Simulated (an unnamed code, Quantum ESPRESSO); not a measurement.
# Charging Ag(111), 5 layers, part 4 of 5

How does the Fermi level of Ag(111), 5 layers move as charge is added against a counter-electrode?

Quantum ESPRESSO 7.5; plane-wave DFT, PBE, GBRV ultrasoft pseudopotentials; geometry by the unnamed code with PAW datasets.

So far. Step 8 (SCF with pw.x: charge 0.0435 e): The electrode's potential over the Fermi level goes from 6.893 to 9.331 eV, the far face's from 4.492 to 4.506 eV. Step 8 (SCF with pw.x: charge 0.0435 e): Gauss's law asks for a slope of 180.95 q/A = 1.087 eV/Å in the gap; the run gives 1.084.

### 10. Self-consistent run: constant Fermi level -5.0 eV

GC-SCF turns the question round: the Fermi level is set (gcscf_mu, against the electrode) and the charge is found.

Input file mu0.in:

```
&control
  prefix = 'mu0'
  outdir = './out'
  pseudo_dir = './pseudo'
  calculation = 'scf'
  tprnfor = .true.
/
&system
  ibrav = 0
  nat = 5
  ntyp = 1
  ecutwfc = 40
  ecutrho = 200
  occupations = 'smearing'
  smearing = 'mv'
  degauss = 0.02
  assume_isolated = 'esm'
  esm_bc = 'bc3'
  lgcscf = .true.
  gcscf_mu = -5.0
  gcscf_conv_thr = 0.001
/
&electrons
  conv_thr = 1e-09
  mixing_beta = 0.2
  electron_maxstep = 160
  mixing_mode = 'TF'
  diagonalization = 'rmm-davidson'
  diago_rmm_conv = .false.
  diago_full_acc = .true.
/
ATOMIC_SPECIES
  Ag  107.8682  ag_pbe_v1.4.uspp.F.UPF
CELL_PARAMETERS angstrom
  2.89206673507891 0.00000000002887 0.00000000000000
  1.44603336751446 2.50460326203269 0.00000000000000
  0.00000000000000 0.00000000000000 24.44545040390000
ATOMIC_POSITIONS crystal
  Ag  0.666666666667 0.666666666667 -0.134044839092
  Ag  0.000000000000 0.000000000000 -0.037447617092
  Ag  0.333333333333 0.333333333333 0.059149605008
  Ag  0.666666666667 0.666666666667 0.157402404860
  Ag  -0.000000000000 -0.000000000000 0.256767061446
K_POINTS automatic
  12 12 1 0 0 0
```

The run is started by

```sh
OMP_NUM_THREADS=1 mpirun -n 4 pw.x -nk 4 -in mu0.in > mu0.out
```

The log of the run:

```text
[banner, memory and clock lines left out]
Program PWSCF v.7.5 starts
[citation notice left out]

[...]
Message from routine iosys:
[...]
Message from routine setup:
[...]
bravais-lattice index     =            0
     lattice parameter (alat)  =       5.4652  a.u.
     unit-cell volume          =    1194.9284 (a.u.)^3
     number of atoms/cell      =            5
     number of atomic types    =            1
     number of electrons       =        95.00
     number of Kohn-Sham states=           58
     kinetic-energy cutoff     =      40.0000  Ry
     charge density cutoff     =     200.0000  Ry
     scf convergence threshold =      1.0E-09
     mixing beta               =       0.2000
     number of iterations used =            8  TF        mixing
     Exchange-correlation=  SLA  PW   PBX  PBC
                           (   1   4   3   4   0   0   0)

     Effective Screening Medium Method
     Boundary Conditions: Vacuum-Slab-Metal
     total charge in unit cell        =   0.0000
     grid points for fit at edges     =        4

     >>>>> Grand-Canonical SCF is activated <<<<<
     Initial Total Charge  =     0.000000 e
     Target Fermi Energy   =    -5.000000 eV
     Thr. of Fermi Energy  =     0.001000 eV
     Wave-shift of Kerker  =     0.400000 bohr^-1
     Wave-shift of Hartree =     1.500000 bohr^-1
     Mixing Rate of Fermi  =     0.050000

[...]
PseudoPot. # 1 for Ag read from file:
     ./pseudo/ag_pbe_v1.4.uspp.F.UPF
     Pseudo is Ultrasoft + core correction, Zval = 19.0
     Generated by new atomic code, or converted to UPF format
     Using radial grid of  887 points,  6 beta functions with:
                l(1) =   0
                l(2) =   0
                l(3) =   1
                l(4) =   1
                l(5) =   2
                l(6) =   2
     Q(r) pseudized with  6 coefficients,  rinner =    1.300   1.300   1.300
                                                       1.300   1.300

     atomic species   valence    mass     pseudopotential
     Ag               19.00   107.86820     Ag( 1.00)

      6 Sym. Ops. (no inversion) found

[...]
number of k points=    19  Marzari-Vanderbilt smearing, width (Ry)=  0.0200
[...]
Dense  grid:    57195 G-vectors     FFT dimensions: (  25,  25, 216)

     Smooth grid:    40469 G-vectors     FFT dimensions: (  24,  24, 192)

     Initial potential from superposition of free atoms

     starting charge      92.4998, renormalised to      95.0000

     negative rho (up, down):  2.490E-03 0.000E+00
     Starting wfcs are   65 randomized atomic wfcs

     Self-consistent Calculation

     iteration #  1     ecut=    40.00 Ry     beta= 0.20
     Davidson diagonalization with overlap
     ethr =  1.00E-05,  avg # of iterations = 75.6

     negative rho (up, down):  3.398E-03 0.000E+00

     total energy              =   -1478.38884699 Ry
     estimated scf accuracy    <       3.57181990 Ry

     total charge of GC-SCF    =       0.01331642 e
     the Fermi energy          =      -0.53976256 eV
                        (error :       4.46023744 eV)

     iteration #  2     ecut=    40.00 Ry     beta= 0.20
[...]
negative rho (up, down):  7.459E-03 0.000E+00

[...]
total energy              =   -1477.67579522 Ry
     estimated scf accuracy    <       1.14079928 Ry

     total charge of GC-SCF    =       0.01554523 e
     the Fermi energy          =      -4.57606072 eV
                        (error :       0.42393928 eV)

     iteration #  3     ecut=    40.00 Ry     beta= 0.20
     RMM-DIIS diagonalization
     c_bands:  1 eigenvalues not converged
     c_bands:  1 eigenvalues not converged
     c_bands:  2 eigenvalues not converged
     c_bands:  6 eigenvalues not converged
[...]
negative rho (up, down):  8.299E-03 0.000E+00

[...]
total energy              =   -1478.04285658 Ry
     estimated scf accuracy    <       0.11507248 Ry

     total charge of GC-SCF    =       0.01726840 e
     the Fermi energy          =      -3.83877949 eV
                        (error :       1.16122051 eV)

     iteration #  4     ecut=    40.00 Ry     beta= 0.20
     RMM-DIIS diagonalization
[...]
negative rho (up, down):  8.895E-03 0.000E+00

[...]
total energy              =   -1478.03697412 Ry
     estimated scf accuracy    <       0.03799930 Ry

     total charge of GC-SCF    =       0.01623499 e
     the Fermi energy          =      -5.13349772 eV
                        (error :       0.13349772 eV)

     iteration #  5     ecut=    40.00 Ry     beta= 0.20
[...]
negative rho (up, down):  9.724E-03 0.000E+00

[...]
total energy              =   -1478.04882132 Ry
     estimated scf accuracy    <       0.01268932 Ry

     total charge of GC-SCF    =       0.01361046 e
     the Fermi energy          =      -5.62900952 eV
                        (error :       0.62900952 eV)

     iteration #  6     ecut=    40.00 Ry     beta= 0.20
     RMM-DIIS diagonalization
[...]
negative rho (up, down):  9.978E-03 0.000E+00

[...]
total energy              =   -1478.05174335 Ry
     estimated scf accuracy    <       0.00322483 Ry

     total charge of GC-SCF    =       0.01264781 e
     the Fermi energy          =      -5.07661594 eV
                        (error :       0.07661594 eV)

[...]
iteration # 29     ecut=    40.00 Ry     beta= 0.20
     RMM-DIIS diagonalization
     c_bands:  2 eigenvalues not converged
     c_bands:  2 eigenvalues not converged
     c_bands:  2 eigenvalues not converged
     c_bands:  4 eigenvalues not converged
     c_bands:  5 eigenvalues not converged
[...]
negative rho (up, down):  1.987E-03 0.000E+00

[...]
total energy              =   -1478.05604627 Ry
     estimated scf accuracy    <          4.9E-09 Ry

     total charge of GC-SCF    =       0.00443100 e
     the Fermi energy          =      -4.99858218 eV
                        (error :       0.00141782 eV)

     iteration # 30     ecut=    40.00 Ry     beta= 0.20
[...]
c_bands:  1 eigenvalues not converged
[...]
negative rho (up, down):  1.972E-03 0.000E+00

[...]
total energy              =   -1478.05578686 Ry
     estimated scf accuracy    <          1.8E-09 Ry

     total charge of GC-SCF    =       0.00443034 e
     the Fermi energy          =      -4.99946571 eV
                        (error :       0.00053429 eV)

     iteration # 31     ecut=    40.00 Ry     beta= 0.20
     RMM-DIIS diagonalization
     c_bands:  2 eigenvalues not converged
     c_bands:  1 eigenvalues not converged
     c_bands:  2 eigenvalues not converged
     c_bands:  3 eigenvalues not converged
     c_bands:  6 eigenvalues not converged
[...]
negative rho (up, down):  1.983E-03 0.000E+00

[...]
total energy              =   -1478.05553062 Ry
     estimated scf accuracy    <          1.1E-09 Ry

     total charge of GC-SCF    =       0.00444555 e
     the Fermi energy          =      -4.99971210 eV
                        (error :       0.00028790 eV)

     iteration # 32     ecut=    40.00 Ry     beta= 0.20
     RMM-DIIS diagonalization
     c_bands:  1 eigenvalues not converged
     c_bands:  1 eigenvalues not converged
     c_bands:  4 eigenvalues not converged
[...]
negative rho (up, down):  1.989E-03 0.000E+00

[...]
End of self-consistent calculation

          k = 0.0000 0.0000 0.0000 (  5193 PWs)   bands (ev):

   -96.9683 -96.9451 -96.8544 -96.7583 -96.7190 -60.4660 -60.4239 -60.3819
   -60.3819 -60.3614 -60.3614 -60.3220 -60.2557 -60.2557 -60.2106 -60.1787
   -60.1787 -60.1676 -60.1417 -60.1417 -12.4090 -11.7669 -11.2434 -11.0916
   -11.0330  -9.7665  -9.7309  -9.7074  -9.7074  -9.6066  -9.6066  -9.5816
    -9.5816  -9.4113  -9.4113  -9.3583  -9.3583  -9.1921  -8.6873  -8.6873
    -8.6414  -8.6414  -8.3888  -8.3888  -8.1531  -8.1531  -7.9702  -7.9702
    -7.7551  -5.7104  -4.8370  -1.3868  -0.7270  -0.4652   1.0502   1.4571
     3.8647   3.9217

          k =-0.0000 0.0962 0.0000 (  5195 PWs)   bands (ev):

   -96.9675 -96.9443 -96.8537 -96.7576 -96.7182 -60.4639 -60.4229 -60.3906
   -60.3840 -60.3702 -60.3635 -60.3214 -60.2636 -60.2577 -60.2099 -60.1868
   -60.1808 -60.1668 -60.1498 -60.1437 -12.2201 -11.5858 -11.1159 -10.9454
   -10.8843  -9.8563  -9.7814  -9.7424  -9.6515  -9.6169  -9.5817  -9.5190
    -9.5006  -9.4903  -9.4005  -9.3249  -9.2906  -9.2646  -8.7654  -8.7637
    -8.7003  -8.6232  -8.5416  -8.3886  -8.2964  -8.1551  -8.1523  -7.9635
    -7.2458  -5.4203  -4.4278  -1.2337  -0.5619  -0.3411   1.2101   1.6061
     4.0161   4.0822

[...]
the Fermi energy is    -5.0000 ev

!    total energy              =   -1478.05519547 Ry
     estimated scf accuracy    <          6.4E-10 Ry

!    total charge of GC-SCF    =       0.00444550 e
     smearing contrib. (-TS)   =       0.00002585 Ry
     internal energy E=F+TS    =   -1478.05522132 Ry

     The total energy is F=E-TS. E is the sum of the following terms:
     one-electron contribution = -146260.32182028 Ry
     hartree contribution      =   73101.31797129 Ry
     xc contribution           =    -144.85400879 Ry
     ewald contribution        =   71825.80427015 Ry
     pot.stat. contrib. (-muN) =      -0.00163369 Ry

     convergence has been achieved in  32 iterations

     negative rho (up, down):  1.989E-03 0.000E+00

     Forces acting on atoms (cartesian axes, Ry/au):

     atom    1 type  1   force =     0.00000000    0.00000000   -0.00692640
     atom    2 type  1   force =     0.00000000    0.00000000    0.00196630
     atom    3 type  1   force =     0.00000000    0.00000000    0.00447179
     atom    4 type  1   force =     0.00000000    0.00000000    0.00027477
     atom    5 type  1   force =     0.00000000    0.00000000   -0.00006742

     Total force =     0.008480     Total SCF correction =     0.001216
     SCF correction compared to forces is large: reduce conv_thr to get better values

[...]
```

Numbers from this step:

| Quantity | Value |
| --- | --- |
| Fermi energy | -5 eV |
| charge found by GC-SCF | 0.004445 e |
| vacuum line at the lower end of the cell, over the Fermi level | 4.478 eV |
| slope of the potential above | 0.1111 eV/Å |
| vacuum line at the upper end of the cell, over the Fermi level | 5.000 eV |

The potential energy, planar mean oscillates, so the rows of the table below give means over windows of 2.38 Å about each position, cut where the curve ends. Its maxima inside the range that stand out by 2 % of the span (Å: eV): -2.1: 0.705, 0.2: 0.799, 2.6: 1.01, 5.1: 1.10. Its minima: -3.3: -22.6, -0.9: -22.8, 1.5: -22.6, 3.9: -22.8, 6.2: -22.4.

Electrostatic potential energy of an electron; zero at the Fermi level. The potential energy, planar mean by z; means over each step:

| z (Å) | potential energy, planar mean (eV) |
| --- | --- |
| -11.03 | 4.48 |
| -8.65 | 4.48 |
| -6.27 | 4.40 |
| -3.89 | -7.24 |
| -1.51 | -8.87 |
| 0.87 | -8.75 |
| 3.25 | -8.65 |
| 5.63 | -8.45 |
| 8.01 | 2.60 |
| 10.39 | 4.79 |

Gauss's law asks for a slope of 180.95 q/A = 0.111 eV/Å in the gap; the run gives 0.111.

### 11. Self-consistent run: constant Fermi level -3.0 eV

mu1.in is the input of step 10 with these lines changed:

```diff
@@ -1,3 +1,3 @@
 &control
-  prefix = 'mu0'
+  prefix = 'mu1'
   outdir = './out'
@@ -19,3 +19,3 @@
   lgcscf = .true.
-  gcscf_mu = -5.0
+  gcscf_mu = -3.0
   gcscf_conv_thr = 0.001
```

The run is started by

```sh
OMP_NUM_THREADS=1 mpirun -n 4 pw.x -nk 4 -in mu1.in > mu1.out
```

The log of the run:

```text
[banner, memory and clock lines left out]
Program PWSCF v.7.5 starts
[...]
Message from routine iosys:
[...]
Message from routine setup:
[...]
number of electrons       =        95.00
     number of Kohn-Sham states=           58
     kinetic-energy cutoff     =      40.0000  Ry
     charge density cutoff     =     200.0000  Ry
[...]
number of k points=    19  Marzari-Vanderbilt smearing, width (Ry)=  0.0200
[...]
Dense  grid:    57195 G-vectors     FFT dimensions: (  25,  25, 216)
[...]
negative rho (up, down):  2.490E-03 0.000E+00
     Starting wfcs are   65 randomized atomic wfcs
[...]
negative rho (up, down):  3.127E-03 0.000E+00
[...]
estimated scf accuracy    <       3.42597889 Ry
[...]
the Fermi energy          =      -0.43976256 eV
[...]
negative rho (up, down):  8.207E-03 0.000E+00
[...]
estimated scf accuracy    <       1.13629045 Ry
[...]
the Fermi energy          =      -3.08061111 eV
[...]
negative rho (up, down):  8.895E-03 0.000E+00
[...]
estimated scf accuracy    <       0.05595505 Ry
[...]
the Fermi energy          =      -3.38188111 eV
[...]
negative rho (up, down):  1.063E-02 0.000E+00
[...]
estimated scf accuracy    <       0.02971515 Ry
[...]
the Fermi energy          =      -3.74708801 eV
[...]
negative rho (up, down):  1.142E-02 0.000E+00
[...]
estimated scf accuracy    <       0.00838804 Ry
[...]
the Fermi energy          =      -3.57452729 eV
[...]
negative rho (up, down):  1.164E-02 0.000E+00
[...]
estimated scf accuracy    <       0.00144795 Ry
[...]
the Fermi energy          =      -2.95875663 eV
[...]
negative rho (up, down):  1.192E-02 0.000E+00
[...]
estimated scf accuracy    <       0.00068958 Ry
[...]
the Fermi energy          =      -3.14779318 eV
[...]
negative rho (up, down):  1.185E-02 0.000E+00
[...]
estimated scf accuracy    <       0.00028070 Ry
[...]
the Fermi energy          =      -3.15647632 eV
[...]
negative rho (up, down):  1.098E-02 0.000E+00
[...]
estimated scf accuracy    <       0.00027545 Ry
[...]
the Fermi energy          =      -3.15353219 eV
[...]
negative rho (up, down):  9.970E-03 0.000E+00
[...]
estimated scf accuracy    <       0.00044626 Ry
[...]
the Fermi energy          =      -3.10906505 eV
[...]
negative rho (up, down):  9.956E-03 0.000E+00
[...]
estimated scf accuracy    <       0.00003543 Ry
[...]
the Fermi energy          =      -3.04648619 eV
[...]
negative rho (up, down):  8.205E-03 0.000E+00
[...]
estimated scf accuracy    <       0.00003084 Ry
[...]
the Fermi energy          =      -3.06658061 eV
[...]
negative rho (up, down):  7.835E-03 0.000E+00
[...]
estimated scf accuracy    <       0.00001035 Ry
[...]
the Fermi energy          =      -3.06442230 eV
[...]
negative rho (up, down):  6.347E-03 0.000E+00
[...]
estimated scf accuracy    <       0.00000868 Ry
[...]
the Fermi energy          =      -3.05949051 eV
[...]
negative rho (up, down):  5.955E-03 0.000E+00
[...]
estimated scf accuracy    <       0.00000215 Ry
[...]
the Fermi energy          =      -3.04624829 eV
[...]
negative rho (up, down):  4.736E-03 0.000E+00
[...]
estimated scf accuracy    <       0.00000173 Ry
[...]
the Fermi energy          =      -3.04252227 eV
[...]
negative rho (up, down):  4.678E-03 0.000E+00
[...]
estimated scf accuracy    <       0.00000287 Ry
[...]
the Fermi energy          =      -3.02787612 eV
[...]
negative rho (up, down):  4.215E-03 0.000E+00
[...]
estimated scf accuracy    <       0.00000090 Ry
[...]
the Fermi energy          =      -3.02760112 eV
[...]
negative rho (up, down):  3.782E-03 0.000E+00
[...]
estimated scf accuracy    <       0.00000068 Ry
[...]
the Fermi energy          =      -3.02233580 eV
[...]
negative rho (up, down):  3.457E-03 0.000E+00
[...]
estimated scf accuracy    <       0.00000082 Ry
[...]
the Fermi energy          =      -3.01727215 eV
[...]
negative rho (up, down):  3.035E-03 0.000E+00
[...]
estimated scf accuracy    <       0.00000029 Ry
[...]
the Fermi energy          =      -3.01330798 eV
[...]
negative rho (up, down):  2.891E-03 0.000E+00
[...]
estimated scf accuracy    <       0.00000046 Ry
[...]
the Fermi energy          =      -3.00940990 eV
[...]
negative rho (up, down):  2.714E-03 0.000E+00
[...]
estimated scf accuracy    <       0.00000012 Ry
[...]
the Fermi energy          =      -3.00766988 eV
[...]
negative rho (up, down):  2.473E-03 0.000E+00
[...]
estimated scf accuracy    <       0.00000010 Ry
[...]
the Fermi energy          =      -3.00543472 eV
[...]
negative rho (up, down):  2.391E-03 0.000E+00
[...]
estimated scf accuracy    <       0.00000006 Ry
[...]
the Fermi energy          =      -3.00354225 eV
[...]
negative rho (up, down):  2.280E-03 0.000E+00
[...]
estimated scf accuracy    <       0.00000006 Ry
[...]
the Fermi energy          =      -3.00301496 eV
[...]
negative rho (up, down):  2.177E-03 0.000E+00
[...]
estimated scf accuracy    <       0.00000005 Ry
[...]
the Fermi energy          =      -3.00226831 eV
[...]
negative rho (up, down):  2.077E-03 0.000E+00
[...]
estimated scf accuracy    <       0.00000005 Ry
[...]
the Fermi energy          =      -3.00132191 eV
[...]
negative rho (up, down):  1.938E-03 0.000E+00
[...]
estimated scf accuracy    <       0.00000003 Ry
[...]
the Fermi energy          =      -2.99958361 eV
[...]
negative rho (up, down):  1.892E-03 0.000E+00
[...]
estimated scf accuracy    <       0.00000002 Ry
[...]
the Fermi energy          =      -2.99768081 eV
[...]
negative rho (up, down):  1.854E-03 0.000E+00
[...]
estimated scf accuracy    <       0.00000001 Ry
[...]
the Fermi energy          =      -2.99744185 eV
[...]
negative rho (up, down):  1.862E-03 0.000E+00
[...]
estimated scf accuracy    <          6.8E-09 Ry
[...]
the Fermi energy          =      -2.99750239 eV
[...]
negative rho (up, down):  1.886E-03 0.000E+00
[...]
estimated scf accuracy    <          3.8E-09 Ry
[...]
the Fermi energy          =      -2.99804774 eV
[...]
negative rho (up, down):  1.912E-03 0.000E+00
[...]
estimated scf accuracy    <          1.9E-09 Ry
[...]
the Fermi energy          =      -2.99913900 eV
[...]
negative rho (up, down):  1.922E-03 0.000E+00
[...]
estimated scf accuracy    <          1.4E-09 Ry
[...]
the Fermi energy          =      -2.99978184 eV
[...]
negative rho (up, down):  1.893E-03 0.000E+00
[...]
the Fermi energy is    -3.0002 ev
!    total energy              =   -1478.05634479 Ry
     estimated scf accuracy    <          8.2E-10 Ry
!    total charge of GC-SCF    =      -0.01432267 e
     smearing contrib. (-TS)   =      -0.00003197 Ry
     internal energy E=F+TS    =   -1478.05631283 Ry
[...]
one-electron contribution = -146274.30160004 Ry
     hartree contribution      =   73115.29822050 Ry
     xc contribution           =    -144.86036153 Ry
     ewald contribution        =   71825.80427015 Ry
[...]
convergence has been achieved in  36 iterations
     negative rho (up, down):  1.893E-03 0.000E+00
[...]
Total force =     0.008475     Total SCF correction =     0.000936
[...]
```

This step gave:

```
Fermi energy                                                   : -3.000 eV
charge found by GC-SCF                                         : -0.01432 e
vacuum line at the lower end of the cell, over the Fermi level : 4.477 eV
slope of the potential above                                   : -0.3562 eV/Å
vacuum line at the upper end of the cell, over the Fermi level : 3.001 eV
```

Gauss's law asks for a slope of 180.95 q/A = -0.358 eV/Å in the gap; the run gives -0.356.

[end of part 4 of 5]

[Logs are printed without paths, hosts, clocks, repeated set-up lines and the standing remarks that a program may print on its own settings, such as how far it seeks lower states.]

[Hosts, paths, dates, database ids (printed as entryN), source tags and the programs' standing remarks are cut or masked in the printed files.]

[Maps of the electrostatic potential energy from the unnamed code leave out the sawtooth potential of an applied field or a dipole correction, so their vacuum need not be flat; planar profiles and work functions include it.]
